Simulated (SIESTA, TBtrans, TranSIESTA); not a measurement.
# Transport through 5 layers of W in Fe(100), on the host's in-plane sites, part 4 of 4

Aim: the magnetoresistance of 5 layers of W in Fe(100), on the host's in-plane sites. The current runs along the third cell vector; the first and last atoms are layers of the leads.

SIESTA 5.4.2, TranSIESTA 5.4.2 and TBtrans 5.4.2; LDA, numerical atomic orbitals (SZP), PseudoDojo norm-conserving files converted to PSML; Green functions with half-infinite leads (the session's first sound run).

So far, conductance (G₀): step 4 (transmission at zero bias, case parallel) 0.388.

## Step 6: The junction at zero bias, case antiparallel

This step: LDA, numerical atomic orbitals (SZP), PseudoDojo norm-conserving files converted to PSML; open system by non-equilibrium Green functions (TranSIESTA 5.4.2).

System of this step: 5 layers of W in Fe(100), on the host's in-plane sites, antiparallel. The cell holds 22 atoms: 17 Fe and 5 W. Its edges and angles: a = 2.830 Å, b = 2.830 Å, c = 34.093 Å, α = 90.0°, β = 90.0°, γ = 90.0°. Regions: left electrode layer, 6 atoms (6 Fe); scattering region, 10 atoms (5 Fe and 5 W); right electrode layer, 6 atoms (6 Fe). The structure's axis is c.

Changed here: antiparallel.

The input, DEV.fdf:

```
SystemLabel DEV
NumberOfAtoms 22
NumberOfSpecies 2
%block ChemicalSpeciesLabel
  1 26 Fe
  2 74 W
%endblock ChemicalSpeciesLabel
LatticeConstant 1.0 Ang
%block LatticeVectors
  2.830000 0.000000 0.000000
  0.000000 2.830000 0.000000
  0.000000 0.000000 34.093030
%endblock LatticeVectors
AtomicCoordinatesFormat Ang
%block AtomicCoordinatesAndAtomicSpecies
  0.000000 0.000000 0.707500 1
  1.415000 1.415000 2.122500 1
  0.000000 0.000000 3.537500 1
  1.415000 1.415000 4.952500 1
  0.000000 0.000000 6.367500 1
  1.415000 1.415000 7.782500 1
  0.000000 0.000000 9.197500 1
  1.415000 1.415000 10.612500 1
  0.000000 0.000000 12.323803 2
  1.415000 1.415000 14.331409 2
  0.000000 0.000000 16.339015 2
  1.415000 1.415000 18.346621 2
  0.000000 0.000000 20.354227 2
  1.415000 1.415000 22.065530 1
  0.000000 0.000000 23.480530 1
  1.415000 1.415000 24.895530 1
  0.000000 0.000000 26.310530 1
  1.415000 1.415000 27.725530 1
  0.000000 0.000000 29.140530 1
  1.415000 1.415000 30.555530 1
  0.000000 0.000000 31.970530 1
  1.415000 1.415000 33.385530 1
%endblock AtomicCoordinatesAndAtomicSpecies
%block DM.InitSpin
  1 2.50
  2 2.50
  3 2.50
  4 2.50
  5 2.50
  6 2.50
  7 2.50
  8 2.50
  14 -2.50
  15 -2.50
  16 -2.50
  17 -2.50
  18 -2.50
  19 -2.50
  20 -2.50
  21 -2.50
  22 -2.50
%endblock DM.InitSpin
XC.Functional LDA
XC.Authors PW92
PAO.BasisSize SZP
PAO.EnergyShift 0.01 Ry
PAO.SplitNorm 0.15
Mesh.Cutoff 300 Ry
ElectronicTemperature 300 K
Spin polarized
MaxSCFIterations 200
SCF.MustConverge true
SCF.DM.Tolerance 0.002
SCF.H.Tolerance 0.03 eV
TS.SCF.DM.Tolerance 0.0001
TS.SCF.H.Tolerance 2.205e-04 Ry
SCF.Mixer.Method Pulay
SCF.Mixer.Weight 0.05
SCF.Mixer.History 10
WriteMullikenPop 1
%block kgrid.MonkhorstPack
  10 0 0 0.0
  0 10 0 0.0
  0 0 2 0.0
%endblock kgrid.MonkhorstPack
%block TS.Elecs
  Left
  Right
%endblock TS.Elecs
%block TS.Elec.Left
  HS ELEC.TSHS
  DM-init bulk
  chemical-potential Left
  semi-inf-direction -A3
  electrode-position 1
  bulk true
  Eta 0.0001 eV
  Out-of-core true
  tbt.Out-of-core false
%endblock TS.Elec.Left
%block TS.Elec.Right
  HS ELECR.TSHS
  DM-init bulk
  chemical-potential Right
  semi-inf-direction +A3
  electrode-position end -1
  bulk true
  Eta 0.0001 eV
  Out-of-core true
  tbt.Out-of-core false
%endblock TS.Elec.Right
%block TS.ChemPots
  Left
  Right
%endblock TS.ChemPots
%block TS.ChemPot.Left
  mu V/2
  contour.eq
    begin
      C-Left
      T-Left
    end
%endblock TS.ChemPot.Left
%block TS.Contour.C-Left
  part circle
  from -110.0 eV + V/2 to -10 kT + V/2
  points 40
  method g-legendre
%endblock TS.Contour.C-Left
%block TS.Contour.T-Left
  part tail
  from prev to inf
  points 10
  method g-fermi
%endblock TS.Contour.T-Left
%block TS.ChemPot.Right
  mu -V/2
  contour.eq
    begin
      C-Right
      T-Right
    end
%endblock TS.ChemPot.Right
%block TS.Contour.C-Right
  part circle
  from -110.0 eV - V/2 to -10 kT - V/2
  points 40
  method g-legendre
%endblock TS.Contour.C-Right
%block TS.Contour.T-Right
  part tail
  from prev to inf
  points 10
  method g-fermi
%endblock TS.Contour.T-Right
TS.Elecs.Neglect.Principal true
TS.Contours.Eq.Pole 2.5 eV
%block TS.Contours.nEq
  neq
%endblock TS.Contours.nEq
%block TS.Contour.nEq.neq
  part line
  from -|V|/2 - 5 kT to |V|/2 + 5 kT
  delta 0.02 eV
  method mid-rule
%endblock TS.Contour.nEq.neq
Diag.ParallelOverK true
SaveElectrostaticPotential true
DM.UseSaveDM true
SolutionMethod transiesta
TS.Voltage 0 eV
TS.SCF.dQ.Converge false
TS.Contours.nEq.Eta 0.005 eV
```

Launch:

```
$ OMP_NUM_THREADS=1 mpirun -n 4 siesta DEV.fdf > antiparallel.scf0.out
```

Log:

```text
[...]
initatomlists: Number of atoms, orbitals, and projectors:     22   286   466
siesta: k-grid: Number of k-points = 116
ts: Voltage                                         =    0.0000 Volts
Attempting to read DM, EDM from TSDE file... Failed...
Attempting to read DM from file... Failed...
InitMesh: MESH = 30 x 30 x 360 = 324000
[...]
iscf     Eharris(eV)        E_KS(eV)     FreeEng(eV)     dDmax    Ef(eV) dHmax(eV)
[...]
ts-scf:   27   -84693.316678   -84693.314590   -84693.314590  0.000081 -4.311394  0.005587
[...]
ts-scf:   29   -84693.313095   -84693.312952   -84693.312952  0.000389 -4.311394  0.002117
ts-q:   149.519    95.533     0.490    95.533     0.476  0.179E-01 -0.203E+01
ts-scf:   30   -84693.308458   -84693.310706   -84693.310706  0.000088 -4.311394  0.002745
[...]
SCF Convergence by DM+H criterion
max |DM_out - DM_in|         :     0.0000878516
max |H_out - H_in|      (eV) :     0.0027445345
     Q(TS) - Q(dev)          :     0.0179231520
SCF cycle converged after 30 iterations
Total charge                  [Q]  :    169.99439    172.02353    342.01792
Excess charge                [dQ]  :  1.79232E-02
siesta:         Total =  -68233.760902
siesta:         Fermi =      -4.311394
Job completed
```

Run time: 9.7 min. Hardware: 4 MPI ranks of Intel Xeon Platinum 8488C (Sapphire Rapids), shared host; peak memory 1 GiB.

Numbers from this step:

```yaml
orbitals: 286
excess_charge_of_the_open_region: 0.0179 e
```

Mulliken moment by atom:

```
atom  Mulliken moment (μB)
 Fe1                  2.11
 Fe2                  2.11
 Fe3                  2.11
 Fe4                  2.11
 Fe5                  2.11
 Fe6                  2.12
 Fe7                  2.43
 Fe8                  1.91
  W9                 -0.21
 W10                 -0.01
 W11                  0.00
 W12                  0.01
 W13                  0.22
Fe14                 -1.91
Fe15                 -2.35
Fe16                 -2.12
Fe17                 -2.11
Fe18                 -2.11
Fe19                 -2.11
Fe20                 -2.11
Fe21                 -2.11
Fe22                 -2.11
```

The open region is not held to a fixed charge; it ends 0.018 electron over neutrality, which is small.

## Step 7: T(E) at 0 V, case antiparallel

This step: LDA, numerical atomic orbitals (SZP), PseudoDojo norm-conserving files converted to PSML; open system by non-equilibrium Green functions (TBtrans 5.4.2).

The input, TBT.fdf:

```
TS.Voltage 0 eV
%block TBT.k
  18 0 0 0.0
  0 18 0 0.0
  0 0 1 0.0
%endblock TBT.k
%block TBT.Contour.line
  from -1.02 eV to 1.02 eV
  delta 0.04 eV
  method mid-rule
%endblock TBT.Contour.line
TBT.T.Bulk true
TBT.DOS.Gf true
TBT.T.Eig 0
TBT.Elecs.Eta 0.0001 eV
%include DEV.fdf
```

Launch:

```
$ OMP_NUM_THREADS=1 mpirun -n 4 tbtrans TBT.fdf > antiparallel.tbt0.out
```

Log:

```text
[set-up: chosen lines alone; mixer, timer, moment and ruler lines and repeats of a warning are left out throughout]
                           *  WELCOME TO TBtrans  *
reinit: Reading from file TBT.fdf
reinit: System Label: DEV
tbt: Number of transport k-points = 164
tbt: Electronic temperature (reference)             =  300.0000 K
tbt: No applied bias
tbt:           >> Electrodes <<
tbt: >> Left
tbt:   Chemical shift                               =    0.000000 eV
tbt:   Electronic temperature                       =  300.000000 K
[...]
Left principal cell is perfect!
 Right principal cell is perfect!
Region (10): [A]-device
  [ 7 -- 16 ]
  [ 1 -- 6 ]
  [ 7 -- 10 ]
  [ 17 -- 22 ]
  [ 13 -- 16 ]
Region (3): [TRI] device region
tbt: [memory] sum of electrode and sparse: 6.979 MB
tbt: Estimated file size of DEV.TBT_UP.nc: 9.230 MB
[...]
Currents (ensure entire Fermi function window):
Left -> Right, V [V] / I [A]:  0.00000     V /  0.00000     A
Left -> Right, V [V] / P [W]:  0.00000     V /  0.00000     W
[...]
tbt: Estimated file size of DEV.TBT_DN.nc: 9.230 MB
[...]
Currents (ensure entire Fermi function window):
Left -> Right, V [V] / I [A]:  0.00000     V /  0.00000     A
Left -> Right, V [V] / P [W]:  0.00000     V /  0.00000     W
```

Elapsed: 2.8 min, on 4 MPI ranks; peak memory 0.29 GiB.

This step gave:

- transmission of spin up: 0.2087
- transmission of spin down: 0.2133
- conductance: 0.2125 G₀
- conductance per area: 2.06e14 S/m²

Each spin. Transmission against energy, zero at the Fermi level:

```
energy (eV)     up   down
     -1.000  0.473  0.464
     -0.960  0.452  0.467
     -0.880  0.422  0.418
     -0.840  0.425  0.423
     -0.800  0.410  0.383
     -0.760  0.436  0.431
     -0.720  0.383  0.390
     -0.680  0.323  0.329
     -0.640  0.306  0.307
     -0.560  0.298  0.286
     -0.520  0.298  0.297
     -0.440  0.332  0.333
     -0.400  0.299  0.301
     -0.360  0.250  0.251
     -0.280  0.223  0.230
     -0.240  0.220  0.223
     -0.200  0.250  0.255
     -0.120  0.202  0.201
     -0.080  0.212  0.215
     -0.040  0.209  0.215
      0.000  0.209  0.213
      0.040  0.206  0.210
      0.080  0.237  0.242
      0.120  0.214  0.218
      0.200  0.169  0.169
      0.240  0.161  0.164
      0.280  0.158  0.161
      0.360  0.174  0.176
      0.400  0.181  0.188
      0.440  0.161  0.163
      0.520  0.164  0.165
      0.560  0.164  0.167
      0.640  0.192  0.193
      0.680  0.225  0.227
      0.720  0.251  0.255
      0.800  0.226  0.230
      0.840  0.249  0.255
      0.880  0.272  0.278
      0.960  0.355  0.358
      1.000  0.355  0.360
```

The conductance is 0.213 G0, 0.55 times that of the case parallel. Per area that is a resistance of 0.00486 Ω µm².

## Step 8: Magnetoresistance

This step: magnetoresistance from the two alignments (SIESTA post-processed).

The two alignments give the magnetoresistance, (G parallel − G antiparallel) / G antiparallel.

This step gave:

* conductance, parallel: 0.3875 G₀
* conductance, antiparallel: 0.2125 G₀
* magnetoresistance: 82.34 %

## Step 9: Summary of results

```json
{"conductance, parallel": "0.388 G₀", "conductance, antiparallel": "0.213 G₀", "magnetoresistance": "82.3 %"}
```

**Reading.** Turning one lead's moments takes the conductance from 0.388 to 0.213 G0, a magnetoresistance of (0.3875 − 0.2125) / 0.2125 = 82.3 %. In the case parallel the junction passes 28 % of what the lead's channels allow. Its spin polarisation (up − down)/(up + down) at the Fermi level is 34 %, and it runs from 26 to 34 % within 0.08 eV. The geometry stands as built, unrelaxed; at zero bias the first case bears forces up to 0.98 eV/Å on atoms away from the electrode layers. In the case parallel T(E), summed over spins, doesn't run one way near the Fermi level; it lies from 0.74 to 0.88 within 0.08 eV. The transverse mesh and the energy step were not refined, so the conductance is not shown to be converged. TranSIESTA warns that the electrodes have fewer than the 20 k-points along the current that it recommends. The film keeps the host's in-plane lattice and layer stacking, a strained phase that need not be stable. Moments are collinear throughout. Spin-orbit coupling is left out. Of the session's 8 records, 1 is not shown: repeated electrode runs and relaxations, cycles of the same form as earlier ones, some side tests of settings, or summaries that rest on unsound runs.

[Logs are printed without paths, hosts, clocks, repeated set-up lines and the standing remarks that a program may print on its own settings, such as how far it seeks lower states.]

[Hosts, paths, dates, database ids (printed as entryN), source tags and the programs' standing remarks are cut or masked in the printed files.]

[The hand estimate by Mott's formula is printed only where it lies within 25 % of the full integral.]
